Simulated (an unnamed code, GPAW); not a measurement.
# Cutoff, mesh and smearing for a 6-layer slab of Hf(0001)

How do cutoff, mesh, smearing and the dipole layer change the work function of a 6-layer slab of Hf(0001)?

Program: GPAW 26.7.0 and the unnamed code. Level of theory: unnamed-code plane waves; slab in vacuum with a dipole correction, relaxation, in the first sound run; inputs show where later runs differ. Results are calculated unless marked as measured.

### Step 1. Starting point

The cell holds 6 atoms: 6 Hf. Its edges and angles: a = 3.200 Å, b = 3.200 Å, c = 26.656 Å, α = 90.0°, β = 90.0°, γ = 60.0°. Vacuum lies along c.

### Step 2. Relaxation

Forces are removed first; all later runs use this geometry. The lowest 3 atoms are held at bulk positions and keep their forces.

input.yaml

```yaml
crystal:
  lattice:
    - [3.2, 0.0, 0.0]
    - [1.6, 2.7712812921, 0.0]
    - [0.0, 0.0, 26.656]
  atoms:
    - { symbol: Hf, position: [0.6666666667, 0.6666666667, 0.262605042] }
    - { symbol: Hf, position: [0.0, 0.0, 0.3575630252] }
    - { symbol: Hf, position: [0.6666666667, 0.6666666667, 0.4525210084] }
    - { symbol: Hf, position: [0.0, 0.0, 0.5474789916] }
    - { symbol: Hf, position: [0.6666666667, 0.6666666667, 0.6424369748] }
    - { symbol: Hf, position: [0.0, 0.0, 0.737394958] }
kpoints:
  mp_grid: { grid: [11, 11, 1] }
hamiltonian:
  xc: pbe
scf:
  occupations: { method: fermi_dirac, width: 0.1 }
efield:
  axis: 3
  dipole_correction: true
  ramp_width: 0.05
relax:
  f_tol: 0.02
  max_steps: 60
  constraints: [{ sites: [0, 1, 2] }]
output:
  write_potential: true
  write_density: true
  volumetric_format: npy
```

Launch:

```sh
$ dft run input.yaml --threads 2 --pin off --max-ram 4096MiB --backend cpu --events-out ev --progress --plain --runs-dir out
```

Numbers of over 12 decimals in the logs are rounded to 6 here.

The program printed:

```text
Engine: dft, x86_64-unknown-linux-gnu
Pseudopotentials: kind: paw
Pseudopotential: Hf, paw, valence charge 26, recommended cutoff 420 eV (normal), Hf.paw
Functional definition: PBE
  parameter kappa = 0.804
  parameter beta = 0.066725
  exchange = pbe_x(kappa = kappa, mu = beta*pi^2/3)
  correlation = pbe_c(beta = beta)
Crystal: 6 atoms, lattice volume = 236.388 Å³
Basis set: ecut = 420 eV, 4685 PW (Γ), exchange–correlation on 48×48×360 points (8 copies of the dense FFT grid, shifted against one another)
Bands: 94, of which v1, the nominal top of the filled ones, is band 78 counted from 1 (77 counted from 0)
Symmetry: 6 space group operations
k-points: 16 of 121 (time reversal used)
Non-local potential: Hf, projectors of the file, l = 0: 3, l = 1: 2, l = 2: 2, l = 3: 3
PAW form: soft (Blöchl's): semilocal exchange-correlation on the pseudo side does not see the compensation charge
PAW one-centre angular grid: Hf, 590 points (default); XC on 64 Gauss nodes
Initial density: superposition of atomic densities (neutral atoms: chi_scale 0, normalization atom), corrected by the library's trained network
Initial wavefunctions: pseudopotential atomic-orbital guess
Functional: x = pbe(κ = 0.804, μ = 0.219515), c = pbe(β = 0.066725)
SCF iter   1: F=—  HF=-94326.459635 eV  |F-HF|=—  |Δ(HF+E_count)|=         —  Δρ=1.09e-2  dr2=1.45e1  ethr=1.77e-3  p=0.000 e·Å  D=3.69e-14 V/Å  ΔV_dip=-0.00 eV  dr2_dipole=2.47e-6  V_vac-E_F(+/−)=4.60/4.60 eV  ⟨swp⟩=5.1  Hψ=4727  notcnv=0  defer=10
efield: sawtooth ramp at fractional position 0.9750 (placed from the atoms, in the widest stretch of the axis that holds none; the zero of the levels goes with the place), width 0.0500; the density the first Hamiltonian is built on has a dipole p = 0.000 e·Å; the dipole correction subtracts the counter field D = 3.69e-14 V/Å, which shifts the + side's vacuum level by -0.00 eV against the − side's; the planar-averaged density in the ramp window peaks in size at 9.4e-5 e/Å³
preconditioner: auto → LDOS  [metal: Δε(μ)=0.009 eV  Ē_g=17.094 eV  σ=0.100 eV  W_gap=0.02  n_scr=74 (ndim 8)  ℏωp=29.0 eV  f_vac=0.394  D(μ)=8.12/eV (n_scr^D=74)  β→1.0]
SCF iter   2: F=—  HF=-94326.269728 eV  |F-HF|=—  |Δ(HF+E_count)|=   1.90e-1  Δρ=2.76e-3  dr2=1.57e-1  ethr=1.77e-3  p=-0.000 e·Å  D=-2.79e-5 V/Å  ΔV_dip=0.00 eV  dr2_dipole=9.59e-6  V_vac-E_F(+/−)=4.31/4.31 eV  ⟨swp⟩=2.2  Hψ=1907  notcnv=0  defer=17
SCF iter   3: F=—  HF=-94326.264638 eV  |F-HF|=—  |Δ(HF+E_count)|=   5.09e-3  Δρ=1.66e-3  dr2=3.04e-2  ethr=1.01e-4  p=-0.000 e·Å  D=-9.09e-6 V/Å  ΔV_dip=0.00 eV  dr2_dipole=3.14e-7  V_vac-E_F(+/−)=4.37/4.37 eV  ⟨swp⟩=2.0  Hψ=2878  notcnv=0  defer=17
SCF iter   4: F=—  HF=-94326.262166 eV  |F-HF|=—  |Δ(HF+E_count)|=   2.47e-3  Δρ=3.04e-4  dr2=4.50e-4  ethr=1.95e-5  p=-0.000 e·Å  D=-5.64e-6 V/Å  ΔV_dip=0.00 eV  dr2_dipole=3.61e-9  V_vac-E_F(+/−)=4.36/4.36 eV  ⟨swp⟩=2.0  Hψ=2849  notcnv=0  defer=17
SCF iter   5: F=—  HF=-94326.262100 eV  |F-HF|=—  |Δ(HF+E_count)|=   6.69e-5  Δρ=1.36e-4  dr2=5.47e-5  ethr=2.89e-7  p=-0.000 e·Å  D=-2.57e-6 V/Å  ΔV_dip=0.00 eV  dr2_dipole=1.69e-8  V_vac-E_F(+/−)=4.35/4.35 eV  ⟨swp⟩=2.1  Hψ=2541  notcnv=0  defer=17
SCF iter   6: F=-94326.262121 eV  HF=-94326.262117 eV  |F-HF|=3.52e-6  |Δ(HF+E_count)|=   1.79e-5  Δρ=5.25e-5  dr2=9.34e-6  ethr=6.41e-9  p=-0.000 e·Å  D=-1.36e-6 V/Å  ΔV_dip=0.00 eV  dr2_dipole=8.46e-9  V_vac-E_F(+/−)=4.35/4.35 eV  ⟨swp⟩=15.7  Hψ=19595  notcnv=0
WARN: efield: at this solve's end the planar-averaged density reaches 1.14e-5 e/Å³ inside the ramp window [0.9375, 0.0625] (bound 1e-5 e/Å³); the window's nearer edge stands 5.33 Å from this solve's nearest atom along the axis. Its work functions, free energy, forces, stress, dipole, levels and responses can be off, and this figure does not tell by how much. A short vacuum, a low `basis.ecutwfc` or `basis.ecutrho_ratio` and negative occupations (`scf.occupations.method`) can put density there. See the manual's quickstart, § The vacuum guard
SCF 1 converged in 6 iterations: F = -94326.262121 eV  dr2 = 9.34e-6
  greatest PAW one-centre occupation: 0.999 electrons in one spin orbital (limit 2), on the Hf atom at site 0 (counted from 0), in its partial waves of l = 0
relax step   1: F+E_penalty+E_count = -94326.26212097 eV  Δ(F+E_penalty+E_count) = +0.000e0 eV  max|allowed force component| = 6.993e-1 eV/Å  Δτ_max = 0.0000 Å  (6 SCF iters, dr2 threshold 1.00e-5 eV, accepted)
Initial density: handed on by an earlier stage of this run
Initial wavefunctions: those handed on with the density
iter 1 solved again at ethr=1.16e-3 eV; its pass at ethr=3.10e-3 eV (dr2=1.80e0 eV) is discarded
SCF iter   1: F=—  HF=-94326.370009 eV  |F-HF|=—  |Δ(HF+E_count)|=         —  Δρ=7.73e-3  dr2=1.94e0  ethr=1.16e-3  p=-0.000 e·Å  D=-1.36e-6 V/Å  ΔV_dip=0.00 eV  dr2_dipole=5.81e-1  V_vac-E_F(+/−)=4.37/4.37 eV  ⟨swp⟩=1.0  Hψ=4701  notcnv=0  defer=13
efield: sawtooth ramp at fractional position 0.9750 (handed on by an earlier solve), width 0.0500; the density the first Hamiltonian is built on has a dipole p = -0.000 e·Å; the dipole correction subtracts the counter field D = -1.36e-6 V/Å, which shifts the + side's vacuum level by +0.00 eV against the − side's; the planar-averaged density in the ramp window peaks in size at 1.2e-5 e/Å³
preconditioner: auto → LDOS  [metal: Δε(μ)=0.066 eV  Ē_g=17.096 eV  σ=0.100 eV  W_gap=0.16  n_scr=74 (ndim 8)  ℏωp=29.0 eV  f_vac=0.402  D(μ)=6.55/eV (n_scr^D=18)  β→1.0]
SCF iter   2: F=—  HF=-94326.284618 eV  |F-HF|=—  |Δ(HF+E_count)|=   8.54e-2  Δρ=5.25e-3  dr2=3.88e-1  ethr=1.16e-3  p=0.011 e·Å  D=8.79e-3 V/Å  ΔV_dip=-0.23 eV  dr2_dipole=4.11e-2  V_vac-E_F(+/−)=4.11/4.35 eV  ⟨swp⟩=3.1  Hψ=2469  notcnv=0  defer=13
SCF iter   3: F=—  HF=-94326.256242 eV  |F-HF|=—  |Δ(HF+E_count)|=   2.84e-2  Δρ=2.10e-3  dr2=2.42e-2  ethr=2.49e-4  p=0.005 e·Å  D=4.16e-3 V/Å  ΔV_dip=-0.11 eV  dr2_dipole=1.16e-4  V_vac-E_F(+/−)=4.24/4.35 eV  ⟨swp⟩=2.3  Hψ=3027  notcnv=0  defer=22
SCF iter   4: F=—  HF=-94326.251472 eV  |F-HF|=—  |Δ(HF+E_count)|=   4.77e-3  Δρ=5.41e-4  dr2=1.27e-3  ethr=1.55e-5  p=0.006 e·Å  D=4.76e-3 V/Å  ΔV_dip=-0.13 eV  dr2_dipole=4.87e-4  V_vac-E_F(+/−)=4.22/4.35 eV  ⟨swp⟩=2.2  Hψ=2889  notcnv=0  defer=23
SCF iter   5: F=—  HF=-94326.251791 eV  |F-HF|=—  |Δ(HF+E_count)|=   3.19e-4  Δρ=2.74e-4  dr2=3.35e-4  ethr=8.11e-7  p=0.006 e·Å  D=4.66e-3 V/Å  ΔV_dip=-0.12 eV  dr2_dipole=4.60e-5  V_vac-E_F(+/−)=4.23/4.35 eV  ⟨swp⟩=2.6  Hψ=2745  notcnv=0  defer=23
[...]
SCF iter   9: F=-94326.313651 eV  HF=-94326.313651 eV  |F-HF|=1.79e-8  |Δ(HF+E_count)|=   6.82e-8  Δρ=2.11e-6  dr2=2.31e-8  ethr=6.41e-11  p=0.001 e·Å  D=6.59e-4 V/Å  ΔV_dip=-0.02 eV  dr2_dipole=9.99e-10  V_vac-E_F(+/−)=4.34/4.36 eV  ⟨swp⟩=10.9  Hψ=12524  notcnv=0
WARN: efield: at this solve's end the planar-averaged density reaches 1.14e-5 e/Å³ inside the ramp window [0.9375, 0.0625] (bound 1e-5 e/Å³); the window's nearer edge stands 5.33 Å from this solve's nearest atom along the axis. Its work functions, free energy, forces, stress, dipole, levels and responses can be off, and this figure does not tell by how much. A short vacuum, a low `basis.ecutwfc` or `basis.ecutrho_ratio` and negative occupations (`scf.occupations.method`) can put density there. See the manual's quickstart, § The vacuum guard
SCF 3 converged in 9 iterations: F = -94326.313651 eV  dr2 = 2.31e-8
relax step   3: F+E_penalty+E_count = -94326.31365126 eV  Δ(F+E_penalty+E_count) = -5.153e-2 eV  max|allowed force component| = 1.300e-1 eV/Å  Δτ_max = 0.0733 Å  (9 SCF iters, accepted)
[...]
relax step   4: F+E_penalty+E_count = -94326.31397326 eV  Δ(F+E_penalty+E_count) = -3.220e-4 eV  max|allowed force component| = 7.922e-2 eV/Å  Δτ_max = 0.0189 Å  (6 SCF iters, dr2 threshold 1.06e-6 eV, accepted)
SCF iter   1: F=—  HF=-94326.316575 eV  |F-HF|=—  |Δ(HF+E_count)|=         —  Δρ=1.05e-3  dr2=3.67e-2  ethr=3.43e-4  p=0.001 e·Å  D=8.90e-4 V/Å  ΔV_dip=-0.02 eV  dr2_dipole=7.52e-4  V_vac-E_F(+/−)=4.33/4.36 eV  ⟨swp⟩=2.2  Hψ=2098  notcnv=0  defer=21
efield: sawtooth ramp at fractional position 0.9734 (placed anew in the vacuum of the place that an earlier solve handed on: the zero of the levels moves with the ramp), width 0.0500; the density the first Hamiltonian is built on has a dipole p = 0.001 e·Å; the dipole correction subtracts the counter field D = 8.90e-4 V/Å, which shifts the + side's vacuum level by -0.02 eV against the − side's; the planar-averaged density in the ramp window peaks in size at 9.8e-6 e/Å³
preconditioner: auto → LDOS  [metal: Δε(μ)=0.036 eV  Ē_g=17.064 eV  σ=0.100 eV  W_gap=0.09  n_scr=74 (ndim 8)  ℏωp=29.0 eV  f_vac=0.400  D(μ)=7.00/eV (n_scr^D=36)  β→1.0]
SCF iter   2: F=—  HF=-94326.315497 eV  |F-HF|=—  |Δ(HF+E_count)|=   1.08e-3  Δρ=4.74e-4  dr2=5.46e-3  ethr=2.35e-5  p=0.002 e·Å  D=1.77e-3 V/Å  ΔV_dip=-0.05 eV  dr2_dipole=1.16e-4  V_vac-E_F(+/−)=4.31/4.36 eV  ⟨swp⟩=1.1  Hψ=1745  notcnv=0  defer=21
SCF iter   3: F=—  HF=-94326.315226 eV  |F-HF|=—  |Δ(HF+E_count)|=   2.70e-4  Δρ=1.45e-4  dr2=1.80e-4  ethr=3.50e-6  p=0.002 e·Å  D=1.28e-3 V/Å  ΔV_dip=-0.03 eV  dr2_dipole=8.45e-6  V_vac-E_F(+/−)=4.32/4.36 eV  ⟨swp⟩=2.0  Hψ=2234  notcnv=0  defer=21
SCF iter   4: F=—  HF=-94326.315203 eV  |F-HF|=—  |Δ(HF+E_count)|=   2.31e-5  Δρ=5.88e-5  dr2=4.29e-5  ethr=1.15e-7  p=0.002 e·Å  D=1.26e-3 V/Å  ΔV_dip=-0.03 eV  dr2_dipole=1.28e-5  V_vac-E_F(+/−)=4.32/4.36 eV  ⟨swp⟩=2.0  Hψ=2735  notcnv=0  defer=21
SCF iter   5: F=—  HF=-94326.315019 eV  |F-HF|=—  |Δ(HF+E_count)|=   1.84e-4  Δρ=1.83e-5  dr2=2.37e-6  ethr=2.75e-8  p=0.002 e·Å  D=1.20e-3 V/Å  ΔV_dip=-0.03 eV  dr2_dipole=4.92e-8  V_vac-E_F(+/−)=4.32/4.36 eV  ⟨swp⟩=2.0  Hψ=2379  notcnv=0  defer=21
SCF iter   6: F=—  HF=-94326.315020 eV  |F-HF|=—  |Δ(HF+E_count)|=   5.24e-7  Δρ=7.43e-6  dr2=1.02e-6  ethr=1.52e-9  p=0.001 e·Å  D=1.14e-3 V/Å  ΔV_dip=-0.03 eV  dr2_dipole=5.01e-7  V_vac-E_F(+/−)=4.33/4.36 eV  ⟨swp⟩=2.1  Hψ=2394  notcnv=0  defer=21
SCF iter   7: F=—  HF=-94326.315020 eV  |F-HF|=—  |Δ(HF+E_count)|=   5.15e-9  Δρ=3.55e-6  dr2=2.03e-7  ethr=6.54e-10  p=0.001 e·Å  D=1.11e-3 V/Å  ΔV_dip=-0.03 eV  dr2_dipole=5.17e-8  V_vac-E_F(+/−)=4.33/4.36 eV  ⟨swp⟩=2.0  Hψ=2128  notcnv=0  defer=21
SCF iter   8: F=-94326.315020 eV  HF=-94326.315020 eV  |F-HF|=8.03e-9  |Δ(HF+E_count)|=   6.55e-9  Δρ=1.14e-6  dr2=8.61e-9  ethr=6.41e-11  p=0.001 e·Å  D=1.09e-3 V/Å  ΔV_dip=-0.03 eV  dr2_dipole=5.02e-9  V_vac-E_F(+/−)=4.33/4.36 eV  ⟨swp⟩=12.6  Hψ=13505  notcnv=0
SCF 5 converged in 8 iterations: F = -94326.315020 eV  dr2 = 8.61e-9
  Residual-converged pass: ⟨swp⟩=1.2  Hψ=1578  notcnv=0  max |occ|·‖R‖ = 7.1e-9 eV (tolerance 1.0e-8 eV)  dr2=8.61e-9  dr2_onsite=3.46e-9  max |Δocc| = 6.1e-12
relax step   5: F+E_penalty+E_count = -94326.31501986 eV  Δ(F+E_penalty+E_count) = -1.047e-3 eV  max|allowed force component| = 3.938e-3 eV/Å  Δτ_max = 0.0225 Å  (8 SCF iters, accepted)
NSCF: frozen V_eff on 16 k-points
the band table was solved once a step of the walk had ended and its energy, with any forces and stress, was formed, with the checks that follow a solve (6704 applications of the Hamiltonian). They found nothing against the state; the energy, forces and stress were not computed again (output.eigenvalues in the input reference)
WARN: The output density's exchange-correlation potential varies sharply where the density is thin. Do not read a vacuum level from v_tot or v_xc, or from such a field of the output density. On a cell that repeats whose density bears no net charge and no dipole along the vacuum's axis use v_es (v_loc + v_h of the components); under efield.dipole_correction with no amplitude use v_es + v_field, which holds any externa [...]
SCF converged after 8 iterations
Free energy (F): -94326.315020 eV
Harris-Foulkes:  -94326.315020 eV  (|F-HF|=8.03e-9)
Internal energy: -94326.077255 eV  (E = F + TS)
E sigma→0 (E₀):  -94326.196137 eV
Entropy (-TS):   -0.237765 eV (-39.628 meV/atom)
Fermi energy:    9.528552 eV
Dipole field:    D = 0.000998 V/Å  (p = 0.001304 e·Å, saw-weighted, corrected)
Work function:   Φ+ = 4.3281 eV   Φ− = 4.3548 eV
Levels:          The Fermi level and band energies are counted from a zero that moves with the ramp; work functions are not
--- Per-component energies (eV) ---
  E_band       = -1403.214773
  E_kinetic    = 2541.820956
  E_local      = -242119.942243  (includes V_loc(G=0)·N_el)
  E_nonlocal   = -7466.432424
  E_hartree    = 119351.303357
  E_xc         = -1798.255770
  E_vxc        = -1593.798836  (∫ρ·V_xc dr)
  E_paw        = -41566.173770  (= ΣΔE_a)
  E_vpaw       = 8532.516788  (= ΣTr[D̂ρ^β])
  E_aug_tail   = -0.000008  (compensation charges beyond the density's cutoff)
  E_efield     = 0.000001  (sawtooth field / dipole correction)
  E_vefield    = -0.005744  (∫n·V_field dr)
  E_ewald      = 76731.602646
  E_smearing   = -0.237765  (= −TS)
  E_closure    = -0.000000  (closes the sum)
  Σ components = -94326.315020   (vs F -94326.315020, Δ=0.00e0)
--- Forces (eV/Å), atoms counted from 1 ---
  atom   1  Hf     0.00000000     0.00000000     0.55745450
  atom   2  Hf    -0.00000000    -0.00000000    -0.72552956
  atom   3  Hf    -0.00000000     0.00000000     0.17305199
  atom   4  Hf     0.00000000    -0.00000000     0.00057245
  atom   5  Hf     0.00000000     0.00000000    -0.00393778
  atom   6  Hf     0.00000000    -0.00000000    -0.00163190
  max |Σ_I F_I| component: 2.03e-5 eV/Å
--- Band table (eV; the first three rows and the last of 16) ---
  k-point 0: bands = [... 74 lower, 9.7957, 9.9748, 10.1210, 10.5600, 10.5600, 10.5985, 10.5985, 10.6736, ... 12 higher]
  k-point 1: bands = [... 74 lower, 9.5925, 9.8044, 9.9217, 10.2304, 10.3192, 10.4061, 10.6450, 10.7287, ... 12 higher]
  k-point 2: bands = [... 74 lower, 9.1772, 9.2798, 9.5207, 9.7136, 9.7569, 10.0933, 10.4506, 10.5710, ... 12 higher]
  k-point 15: bands = [... 74 lower, 8.2401, 8.5296, 8.6161, 9.2837, 9.3689, 9.6775, 9.7251, 9.7838, ... 12 higher]
--- Relaxed structure (5 steps of the walk, 4 accepted, 0 SCFs on fresh bases) ---
  F+E_penalty+E_count = -94326.31501986 eV   max|allowed force component| = 3.938e-3 eV/Å
  atoms:
    - { symbol: Hf, position: [0.666667, 0.666667, 0.262605042] }
    - { symbol: Hf, position: [0.0, 0.0, 0.357563] }
    - { symbol: Hf, position: [0.666667, 0.666667, 0.452521] }
    - { symbol: Hf, position: [-6.195556344560781e-19, 0, 0.546899] }
    - { symbol: Hf, position: [0.666667, 0.666667, 0.644890] }
    - { symbol: Hf, position: [-3.4339245364100475e-18, 0, 0.734179] }
```

Run time: 1.7 min. Hardware: 2 threads of Intel Xeon at 2.70GHz, shared host; peak memory 0.75 GiB.

The steps of the relaxation:

```tsv
step	energy less that of the first step (eV)	largest force component (eV/Å)
1	0.0000	0.6993
2	0.0103	0.9933
3	-0.0515	0.1300
4	-0.0519	0.0792
5	-0.0529	0.0039
```

Relaxation step 2 was tried and not accepted.

The run keeps the 6 symmetry operations that it works with, so distortions that break them were not tested.

The atoms that moved most (Å):

```tsv
atom	dx	dy	dz	length
Hf6	0.000	0.000	-0.086	0.086
Hf5	0.000	0.000	0.065	0.065
Hf4	0.000	0.000	-0.015	0.015
```

The relaxed structure:

```cif
data_structure
_symmetry_space_group_name_H-M 'P 1'
_symmetry_Int_Tables_number 1
_cell_length_a 3.2000
_cell_length_b 3.2000
_cell_length_c 26.6560
_cell_angle_alpha 90.000
_cell_angle_beta 90.000
_cell_angle_gamma 60.000
_cell_volume 236.39
loop_
_atom_site_label
_atom_site_type_symbol
_atom_site_fract_x
_atom_site_fract_y
_atom_site_fract_z
_atom_site_occupancy
Hf1 Hf 0.66667 0.66667 0.26261 1
Hf2 Hf 0.00000 0.00000 0.35756 1
Hf3 Hf 0.66667 0.66667 0.45252 1
Hf4 Hf 0.00000 0.00000 0.54690 1
Hf5 Hf 0.66667 0.66667 0.64489 1
Hf6 Hf 0.00000 0.00000 0.73418 1
```

Numbers from this step:

```
free energy             : -94326.3150 eV
smearing term TS        : 0.2378 eV
symmetry operations     : 6
upper work function     : 4.328 eV
lower work function     : 4.355 eV
dipole along the normal : 0.001304 e·Å
dipole field            : 9.98e-4 V/Å
vacuum level above      : 13.86 eV
vacuum level below      : 13.88 eV
```

Electrostatic potential energy of an electron (with the applied field's), less the Fermi level, planar mean against z:

z (Å), electrostatic potential energy of an electron (with the applied field's), less the Fermi level, planar mean (eV) and a bar from the least value:
```
      0.0        4.3 ##############################
      0.5        4.4 ##############################
      1.0        4.4 ##############################
      1.5        4.4 ##############################
      2.0        4.4 ##############################
      2.5        4.4 ##############################
      3.0        4.3 ##############################
      3.5        4.3 ##############################
      4.0        4.3 ##############################
      4.5        4.1 ##############################
      5.0        3.6 #############################
      5.5        2.1 ##########################
      6.0       -2.0 ####################
      6.5      -10.4 ######
      7.0      -13.7 
      7.5       -9.9 ######
      8.0       -1.7 ####################
      8.5       -1.5 ####################
      9.0       -9.3 #######
      9.5      -13.5 
     10.0      -10.4 ######
     10.5       -2.3 ###################
     11.0       -1.4 ####################
     11.5       -8.8 ########
     12.0      -13.5 
     12.5      -10.8 #####
     13.0       -2.7 ##################
     13.5       -1.4 ####################
     14.0       -8.6 #########
     14.5      -13.5 
     15.0      -11.0 #####
     15.5       -2.7 ##################
     16.0       -0.4 ######################
     16.5       -6.6 ############
     17.0      -13.1 #
     17.5      -12.1 ###
     18.0       -4.5 ###############
     18.5       -1.7 ####################
     19.0       -8.7 ########
     19.5      -13.6 
     20.0      -11.4 ####
     20.5       -2.9 ##################
     21.0        1.7 ##########################
     21.5        3.4 ############################
     22.0        4.0 #############################
     22.5        4.2 ##############################
     23.0        4.3 ##############################
     23.5        4.3 ##############################
     24.0        4.3 ##############################
     24.5        4.3 ##############################
     25.0        4.3 ##############################
     25.5        4.3 ##############################
     26.0        4.3 ##############################
     26.5        4.3 ##############################
```

The valence density, planar mean oscillates, so the rows of the table below give means over windows of 2.52 Å about each position, cut where the curve ends. Its maxima inside the range that stand out by 2 % of the span (Å: e/Å³): 7.0: 3.06, 9.5: 3.04, 12.0: 3.02, 14.5: 3.03, 17.2: 3.08, 19.5: 3.07. Its minima: 8.3: 0.193, 10.8: 0.190, 13.3: 0.191, 15.8: 0.176, 18.4: 0.224.

Table of valence density, planar mean by z; means over each step:

z (Å), valence density, planar mean (e/Å³) and a bar:
```
     1.26       0.00 
     3.78       0.00 
     6.30       1.05 ##########################
     8.82       1.16 ############################
    11.34       1.16 ############################
    13.86       1.16 #############################
    16.38       1.12 ###########################
    18.90       1.23 ##############################
    21.42       0.09 ##
    23.94       0.00 
    26.46       0.00
```

The relaxation lowered the energy of the cell by 0.0529 eV.

(Continued in part 2 of 3.)

[Logs are printed without paths, hosts, clocks, repeated set-up lines and the standing remarks that a program may print on its own settings, such as how far it seeks lower states.]

[Hosts, paths, dates, database ids (printed as entryN), source tags and the programs' standing remarks are cut or masked in the printed files.]
